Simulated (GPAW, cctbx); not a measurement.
## TiAl: what bonding does to one electron reflection, worked out

TiAl, P4/mmm (no. 123), a = 2.8320 Å, b = 2.8320 Å, c = 4.0700 Å, α = 90.00°, β = 90.00°, γ = 90.00°.

```csv
atom,mult.,x,y,z
Ti1,1,0,0,0
Al1,1,1/2,1/2,1/2
```

The cell is fixed at the measured lattice constants.

A DFT run (GPAW, PBE, 900 eV, 17×17×12 k-points (along the axes of the calculation cell), Fermi–Dirac width 0.05 eV) gives the static X-ray structure factor of 001 as 8.007 e for the conventional cell; superposed free atoms give 7.895 e. **Problem.** Find the Fourier component V of the crystal potential and the two-beam extinction distance at 200 kV in both cases.

**1. Geometry**

The cell volume is Ω = 32.64 Å³ and d(001) = 4.0700 Å, so g = 1/d = 0.2457 Å⁻¹.

**2. The nuclei**

Electrons feel nuclei as well as electrons, so the nuclear charges are summed with the same phases.

Phase sums Σ exp(2πi h·x), turned so that the total is real and positive: Ti +1.000, Al -1.000. Then F_Z = 22 × (+1.000) + 13 × (-1.000) = 9.00 e. The electron term has the same sign for this reflection.

**3. Mott–Bethe**

Poisson's equation, term by term, gives V = (e/4πε₀)(F_Z − F)/(πΩg²), with e/4πε₀ = 14.3996 V Å.

The prefactor is 14.3996 × 4.0700²/(π × 32.64) = 2.32605 V per electron. Free atoms: (9.00 − 7.895) × 2.32605 = 2.570 V. Crystal: (9.00 − 8.007) × 2.32605 = 2.310 V. F changes by +1.42 % and V by -10.1 %: the same 0.11 e is measured against F_Z − F = 1.1 e in place of F = 7.9 e.

**4. Extinction distance**

In the two-beam case ξ = 1/(λU) with U = 2γm₀eV/h², that is ξ = 150.41 V Å²/(γλV).

At 200 kV, λ = 0.02508 Å and γ = 1.3914. Free atoms: ξ = 1677 Å. Crystal: ξ = 1866 Å. The thickness fringes go as sin²(πt/ξ), so the two patterns slip by a quarter of a period when t|1/ξ₁ − 1/ξ₀| = 1/4, at t ≈ 414 nm. Thermal motion, absorption and many-beam coupling, left out here, change a real pattern.

**5. Answer**

V(001) is 2.31 V against 2.57 V, and ξ is 1866 against 1677 Å. Limits: static atoms, two beams.

Run times and hardware (TiAl), on shared hosts:

| program | run | level | atoms | k-mesh | cutoff | hardware | wall time |
| --- | --- | --- | --- | --- | --- | --- | --- |
| GPAW | SCF and density | PBE | 2 | 17×17×12 | 900 eV | 4 MPI ranks of Arm Neoverse N1 | 51 s |
| cctbx | structure factors | – | – | – | – | 1 thread of Arm Neoverse N1 | 0.7 s |

Each time is that of one step. Some steps read the files of earlier runs, which need not all be listed here.

[Outputs are excerpts: Python notices, other lines and further rows are left out; steps that failed or that the build refused (PBEsol, TPSS) are not shown.]

[Logs are printed without paths, hosts, clocks, repeated set-up lines and the standing remarks that a program may print on its own settings, such as how far it seeks lower states.]
